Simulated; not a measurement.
# Which site? P in place of N in random wurtzite alloy of AlN and GaN (72 atoms), part 2 of 2

Aim: make P in place of N at several sites of random wurtzite alloy of AlN and GaN (72 atoms), relax each, and compare their energies.

Kohn-Sham DFT, PBE, PAW (set soft_1), plane waves.

The cell: 32 Ga, 36 N and 4 Al. Sampling is at Γ alone, for a cell whose shortest periodic width is 8 Å.

So far. Step 2 (Single point at the start): The r.m.s. force at the start is 0.47 eV/Å. Step 3 (Relaxation): The relaxation converged after 4 steps, 1.11 eV below its start, with a largest force component of 0.038 eV/Å.

## Step 5: P on a site of N, site N14

The site has 4 bonded neighbours (Al2Ga2) at 1.93 Å on average, by cutoffs that count no bonds between two metal atoms or like ions. The change is made in the relaxed cell and the atoms are relaxed again, with spin allowed.

File input.yaml:

```yaml
crystal:
  lattice:
    - [9.5412, 0.0, 0.0]
    - [-4.7706, 8.26292, 0.0]
    - [0.0, 0.0, 10.3248]
  atoms:
    [... atom lines 1 to 10 left out ...]
    - { symbol: Ga, position: [0.11236, 0.5565, 0.25124] }
    - { symbol: "N", position: [0.00044, 0.33409, 0.31311] }
    - { symbol: Ga, position: [0.00207, 0.33535, 0.50226], spin: 0.6 }
    - { symbol: P, position: [0.11687, 0.55908, 0.56546], spin: 0.6 }
    - { symbol: Al, position: [0.11155, 0.55549, 0.74959], spin: 0.6 }
    - { symbol: "N", position: [0.00602, 0.33724, 0.80677] }
    - { symbol: Ga, position: [0.00123, 0.66764, 0.99871] }
    [... atom lines 18 to 72 left out ...]
magnetization:
  spin_polarized: true
kpoints:
  mp_grid: { grid: [1, 1, 1] }
hamiltonian:
  xc: pbe
  pseudopotentials: { kind: paw, paw: { folder: soft_1 } }
scf:
  occupations: { method: fermi_dirac, width: 0.025 }
  lower_state_search: "off"
output:
  forces: true
  eigenvalues: true
relax:
  f_tol: 0.05
  max_steps: 90
```

On the command line:

```console
dft run input.yaml --threads 4 --pin off --max-ram 8192MiB --backend cpu --events-out ev --progress --plain --runs-dir out
```

Numbers of over 12 decimals in the logs are rounded to 6 here.

The program printed:

```text
[...]
Crystal: 72 atoms, lattice volume = 813.988 Å³
Basis set: ecut = 420 eV, 15863 PW (Γ), exchange–correlation on 128×128×144 points (8 copies of the dense FFT grid, shifted against one another)
Bands: 378, of which v1, the nominal top of the filled ones, is band 304 counted from 1 (303 counted from 0)
Symmetry: 1 space group operations
[...]
k-points: 1
[...]
Starting moments: Σ|m| = 3 μB on 5 of 72 sites
[...]
SCF iter   1: F=—  HF=-137458.036493 eV  |F-HF|=—  |Δ(HF+E_count)|=         —  Δρ=6.25e-2 (↑5.89e-2 ↓6.25e-2)  dr2=1.03e2  dr2_m=1.60e0  M=0.000 μB ∫|m|=0.326 μB  β_m=0.30  ethr=3.10e-3  ⟨swp⟩=6.0  Hψ=2839  notcnv=0  defer=8
[...]
spin=Collinear: Resta preconditioning applied to the charge; magnetization (m = ρ↑ − ρ↓) channel mixes plain (no charge-response kernel on spin).
SCF iter   2: F=—  HF=-137437.412445 eV  |F-HF|=—  |Δ(HF+E_count)|=    2.06e1  Δρ=3.79e-2 (↑3.50e-2 ↓3.79e-2)  dr2=3.27e1  dr2_m=7.91e-1  M=0.000 μB ∫|m|=0.272 μB  β_m=0.30  ethr=3.10e-3  ⟨swp⟩=2.0  Hψ=1086  notcnv=0  defer=132
[...]
SCF iter   6: F=—  HF=-137429.027013 eV  |F-HF|=—  |Δ(HF+E_count)|=   1.12e-1  Δρ=2.71e-3 (↑2.71e-3 ↓2.55e-3)  dr2=7.36e-3  dr2_m=4.86e-2  M=0.000 μB ∫|m|=0.098 μB  β_m=0.30  ethr=2.02e-5  ⟨swp⟩=2.5  Hψ=1255  notcnv=0  defer=132
[...]
spin-set hold released at iteration 6 (site moments contracting): the magnetisation degrees of freedom join the quasi-Newton model from the next iteration; the mixer history was flushed
SCF iter   7: F=—  HF=-137429.031983 eV  |F-HF|=—  |Δ(HF+E_count)|=   4.97e-3  Δρ=1.96e-3 (↑1.96e-3 ↓1.81e-3)  dr2=4.93e-3  dr2_m=2.43e-2  M=0.000 μB ∫|m|=0.076 μB  β_m=0.63  ethr=1.21e-6  ⟨swp⟩=2.0  Hψ=1221  notcnv=0  defer=132
[...]
SCF iter  11: F=-137429.040093 eV  HF=-137429.040096 eV  |F-HF|=3.24e-6  |Δ(HF+E_count)|=   2.53e-5  Δρ=1.25e-5 (↑1.19e-5 ↓1.25e-5)  dr2=5.12e-6  dr2_m=9.30e-9  M=0.000 μB ∫|m|=0.000 μB  ethr=3.29e-9  ⟨swp⟩=3.5  Hψ=2481  notcnv=0
WARN: the starting moments were not kept: the SCF closed with an absolute magnetisation of 2.6e-4 μB, where they sum to 3 μB in size (5 sites). That is at most 0.1 of that sum. Measured as dr2_m measures the in/out step, that magnetisation stands 1.2e-9 eV from none, [...]
SCF 1 converged in 11 iterations: F = -137429.040093 eV  dr2 = 5.12e-6
[...]
relax step   1: F+E_penalty+E_count = -137429.04009291 eV  Δ(F+E_penalty+E_count) = +0.000e0 eV  max|allowed force component| = 9.924e0 eV/Å  Δτ_max = 0.0000 Å  (11 SCF iters, dr2 threshold 6.25e-5 eV, accepted)
[...]
relax step   2: F+E_penalty+E_count = -137432.75241595 eV  Δ(F+E_penalty+E_count) = -3.712e0 eV  max|allowed force component| = 2.114e0 eV/Å  Δτ_max = 0.1987 Å  (7 SCF iters, dr2 threshold 1.00e-4 eV, accepted)
[...]
relax step   3: F+E_penalty+E_count = -137433.10231860 eV  Δ(F+E_penalty+E_count) = -3.499e-1 eV  max|allowed force component| = 5.387e-1 eV/Å  Δτ_max = 0.0958 Å  (5 SCF iters, dr2 threshold 1.00e-4 eV, accepted)
[...]
relax step   4: F+E_penalty+E_count = -137433.13355615 eV  Δ(F+E_penalty+E_count) = -3.124e-2 eV  max|allowed force component| = 6.345e-2 eV/Å  Δτ_max = 0.0470 Å  (5 SCF iters, dr2 threshold 1.81e-5 eV, accepted)
[...]
relax step   5: F+E_penalty+E_count = -137433.13408033 eV  Δ(F+E_penalty+E_count) = -5.242e-4 eV  max|allowed force component| = 9.777e-3 eV/Å  Δτ_max = 0.0082 Å  (6 SCF iters, accepted)
SCF converged after 6 iterations
Magnetization: 0.0000 μB (304.0000 up, 304.0000 down)
Absolute magnetization: 0.0000 μB (∫|ρ↑−ρ↓|, with the PAW one-centre terms)
[...]
Per-site moments (μB) at R_I (Å): [(6.166873006660539e-10, 0.800414), (2.899369341782528e-8, 0.796332), (-3.672301356666109e-10, 0.796332), (-5.041896878566089e-8, 0.799412), (-2.3040288425230412e-9, 0.788254), [...]
Free energy (F): -137433.134080 eV
[...]
Internal energy: -137433.134080 eV  (E = F + TS)
E sigma→0 (E₀):  -137433.134080 eV
Fermi energy:    10.907697 eV
[...]
--- Forces (eV/Å), atoms counted from 1 ---
  atom   1  Ga     0.00055346     0.00042442    -0.00031817
  atom   2  N     -0.00248068    -0.00032523     0.00127563
  atom   3  Ga     0.00441234    -0.00029009     0.00038000
  atom   4  N     -0.00098828    -0.00054106    -0.00197716
  atom   5  Ga     0.00341104     0.00178259     0.00286190
  atom   6  N     -0.00314344    -0.00112664    -0.00120721
  atom   7  Al     0.00147751     0.00264182    -0.00090391
  atom   8  N     -0.00189877    -0.00145494     0.00089456
  atom   9  Ga    -0.00016811    -0.00243710    -0.00272813
  atom  10  N      0.00030033    -0.00044722     0.00151208
  atom  11  Ga    -0.00110639     0.00014980     0.00101270
  atom  12  N      0.00044950     0.00274669    -0.00032508
  atom  13  Ga     0.00229021    -0.00618895     0.00043957
  atom  14  P     -0.00977636    -0.00152157     0.00917360
[...]
atom  71  Ga    -0.00122160    -0.00062057    -0.00018305
  atom  72  N      0.00198926     0.00242729     0.00029857
  max |Σ_I F_I| component: 3.33e-5 eV/Å
--- Band table (eV) ---
[...]
--- Relaxed structure (5 steps of the walk, 5 accepted, 0 SCFs on fresh bases) ---
  F+E_penalty+E_count = -137433.13408033 eV   max|allowed force component| = 9.777e-3 eV/Å
  atoms:
    - { symbol: Ga, position: [0.000921906, 0.000795417, 0.997045] }
    - { symbol: N, position: [0.112965, 0.221603, 0.061001] }
    - { symbol: Ga, position: [0.112799, 0.221280, 0.247978] }
    - { symbol: N, position: [0.000393263, 0.000646964, 0.311618] }
[...]
- { symbol: N, position: [0.665932, 0.667005, 0.809623] }
```

The job ended after 85 s (4 threads of Arm Neoverse V2, shared host; peak memory 1.9 GiB).

The program notes that starting moments were not kept.

The relaxation converged after 5 steps, 4.09 eV below its start, with a largest force component of 0.0098 eV/Å.

The surroundings of the P atom, after relaxation, nearest first, numbered as they follow in the input and with coordinates relative to it.

| atom | x | y | z | distance (Å) | bonds |
| --- | --- | --- | --- | --- | --- |
| P14 | 0.00 | 0.00 | 0.00 | 0.00 | 0 |
| Ga21 | -1.77 | 1.00 | -0.79 | 2.18 | 3 |
| Ga13 | 0.00 | -2.04 | -0.77 | 2.18 | 3 |
| Al45 | 1.77 | 1.02 | -0.79 | 2.19 | 3 |
| Al15 | -0.01 | -0.02 | 2.22 | 2.22 | 3 |
| N48 | 1.58 | 0.90 | 2.59 | 3.16 | 4 |
| N24 | -1.60 | 0.90 | 2.59 | 3.17 | 4 |
| N46 | 1.61 | 2.74 | -0.08 | 3.17 | 4 |
| N16 | 0.03 | -1.87 | 2.57 | 3.18 | 4 |
| N38 | 3.18 | 0.02 | -0.09 | 3.18 | 4 |

The column of bonds counts only the pairs N-Ga within 2.38 Å, N-Al within 2.27 Å; other neighbours, such as metal atoms beside each other in a compound, aren't counted, and periodic images can show an atom twice.

The largest move is 0.35 Å, by Al15.

## Step 6: P on a site of N, site N72

The site has 4 bonded neighbours (Ga4) at 1.95 Å on average. 

Input and log are left out; they have the form of those shown for this kind of step.

The job ended after 82 s (4 threads of Arm Neoverse V2, shared host; peak memory 1.9 GiB; 5.3 min of CPU time).

The relaxation converged after 5 steps, 3.21 eV below its start, with a largest force component of 0.031 eV/Å.

The surroundings of the P atom, after relaxation, nearest first, numbered as they follow in the input and with coordinates relative to it.

| atom | x | y | z | distance (Å) | bonds |
| --- | --- | --- | --- | --- | --- |
| P72 | 0.00 | 0.00 | 0.00 | 0.00 | 0 |
| Ga63 | 1.79 | -1.02 | -0.75 | 2.19 | 3 |
| Ga71 | 0.01 | 2.06 | -0.75 | 2.19 | 3 |
| Ga39 | -1.78 | -1.02 | -0.76 | 2.19 | 3 |
| Ga65 | 0.01 | 0.01 | 2.21 | 2.21 | 3 |
| Ga69 | 0.00 | 0.01 | -3.21 | 3.21 | 4 |
| N64 | 1.63 | -2.79 | -0.02 | 3.23 | 4 |
| N56 | -1.61 | 2.80 | -0.02 | 3.23 | 4 |
| N58 | 1.64 | -0.93 | 2.64 | 3.25 | 4 |
| N66 | 0.01 | 1.89 | 2.64 | 3.25 | 4 |

The column of bonds counts only the pairs N-Ga within 2.38 Å, N-Al within 2.27 Å; other neighbours, such as metal atoms beside each other in a compound, aren't counted, and periodic images can show an atom twice.

The largest move is 0.28 Å, by Ga65.

## Step 7: P on a site of N, site N30

The site has 4 bonded neighbours (Ga4) at 1.95 Å on average. 

Input and log are left out; they have the form of those shown for this kind of step.

Elapsed: 1.7 min, on 4 threads of Arm Neoverse V2, shared host; peak memory 2 GiB.

The relaxation converged after 6 steps, 3.23 eV below its start, with a largest force component of 0.026 eV/Å.

## Step 8: P on a site of N, site N8

The site has 4 bonded neighbours (AlGa3) at 1.94 Å on average. 

Input and log are left out; they have the form of those shown for this kind of step.

Elapsed: 85 s, on 4 threads of Arm Neoverse V2, shared host; peak memory 1.9 GiB.

The relaxation converged after 5 steps, 3.61 eV below its start, with a largest force component of 0.0100 eV/Å.

A closer look about the P atom, after relaxation: 10 atoms, nearest first, numbered in the order of the input, with positions taken from that point.

| atom | x | y | z | distance (Å) | bonds |
| --- | --- | --- | --- | --- | --- |
| P8 | 0.00 | 0.00 | 0.00 | 0.00 | 0 |
| Ga71 | -1.77 | -1.04 | -0.74 | 2.18 | 3 |
| Ga23 | 1.78 | -1.04 | -0.72 | 2.18 | 3 |
| Al7 | 0.00 | 2.07 | -0.74 | 2.20 | 3 |
| Ga1 | 0.01 | -0.02 | 2.20 | 2.20 | 3 |
| Ga5 | 0.01 | 0.00 | -3.17 | 3.17 | 4 |
| N40 | 1.57 | 2.76 | -0.03 | 3.18 | 4 |
| N6 | 0.01 | 1.87 | -2.60 | 3.21 | 4 |
| N16 | -1.57 | 2.81 | -0.06 | 3.22 | 4 |
| N56 | -3.23 | -0.02 | -0.01 | 3.23 | 4 |

The column of bonds counts only the pairs N-Ga within 2.38 Å, N-Al within 2.27 Å; other neighbours, such as metal atoms beside each other in a compound, aren't counted, and periodic images can show an atom twice.

The largest move is 0.28 Å, by Ga1.

## Step 9: P on a site of N, site N44

The site has 4 bonded neighbours (AlGa3) at 1.94 Å on average. 

Input and log are left out; they have the form of those shown for this kind of step.

Elapsed: 97 s, on 4 threads of Arm Neoverse V2, shared host; peak memory 1.9 GiB; 6.3 min of CPU time.

The relaxation converged after 6 steps, 3.68 eV below its start, with a largest force component of 0.023 eV/Å.

The surroundings of the P atom, after relaxation, nearest first, numbered as they follow in the input and with coordinates relative to it.

| atom | x | y | z | distance (Å) | bonds |
| --- | --- | --- | --- | --- | --- |
| P44 | 0.00 | 0.00 | 0.00 | 0.00 | 0 |
| Ga11 | -1.75 | -1.02 | -0.83 | 2.19 | 3 |
| Ga43 | 0.00 | 2.02 | -0.84 | 2.19 | 3 |
| Ga35 | 1.75 | -1.02 | -0.83 | 2.19 | 3 |
| Al45 | -0.01 | -0.01 | 2.23 | 2.23 | 3 |
| N38 | 1.59 | -0.92 | 2.55 | 3.15 | 4 |
| N46 | 0.00 | 1.84 | 2.56 | 3.15 | 4 |
| N14 | -1.60 | -0.93 | 2.62 | 3.20 | 4 |
| N20 | -3.22 | 0.00 | -0.10 | 3.22 | 4 |
| N52 | 1.61 | 2.79 | -0.11 | 3.22 | 4 |

The column of bonds counts only the pairs N-Ga within 2.38 Å, N-Al within 2.27 Å; other neighbours, such as metal atoms beside each other in a compound, aren't counted, and periodic images can show an atom twice.

The largest move is 0.36 Å, by Al45.

## Step 10: The sites compared

All these cells hold the same atoms, so their energies can be compared with no chemical potential.

| site | neighbours | mean distance (Å) | atoms within 6 Å | energy over the best site (eV) | before relaxation (eV) | gain on relaxing (eV) |
| --- | --- | --- | --- | --- | --- | --- |
| N72 | Ga4 | 1.95 | 77 | 0.00 | 0.00 | 3.21 |
| N30 | Ga4 | 1.95 | 76 | 0.09 | 0.11 | 3.23 |
| N44 | AlGa3 | 1.94 | 81 | 0.34 | 0.82 | 3.68 |
| N8 | AlGa3 | 1.94 | 76 | 0.42 | 0.82 | 3.61 |
| N14 | Al2Ga2 | 1.93 | 77 | 0.74 | 1.62 | 4.09 |

Neighbours are those of the relaxed host within 2.38 Å (N-Ga), 2.33 Å (N-Al); other pairs aren't counted.

## Step 11: Outcome

The cheapest site is N72 (4 neighbours, Ga4); the dearest, N14 (4 neighbours, Al2Ga2), costs 0.74 eV more. The make-up of the first shell tracks the energy: each Ga neighbour changes it by about -0.35 eV, over 3 kinds of shell. Sites with the same first shell differ by up to 0.09 eV, from their geometry, farther neighbours or both. Relaxation gains 3.2 to 4.1 eV and leaves the best site the same.

Caveats: Defects are neutral and interact with their images. The reference ran with fixed occupations, but 5 of the 5 defect cells with fermi-dirac smearing of 0.025 eV, spin polarised. In the spin-polarised runs the search for a state of lower energy was switched off. Only 5 of the 36 N sites were tried; unless symmetry makes the others alike to these, a cheaper one may exist. The host structure and its lattice constant were typed by rule, without a check against the phase diagram. The pressure of 5.4 GPa says that the cell would expand at this level of theory.

The DFT runs together took 8.3 min of wall time.

[Logs are printed without paths, hosts, clocks, repeated set-up lines and the standing remarks that a program may print on its own settings, such as how far it seeks lower states.]

[Hosts, paths, dates, database ids (printed as entryN), source tags and the programs' standing remarks are cut or masked in the printed files.]
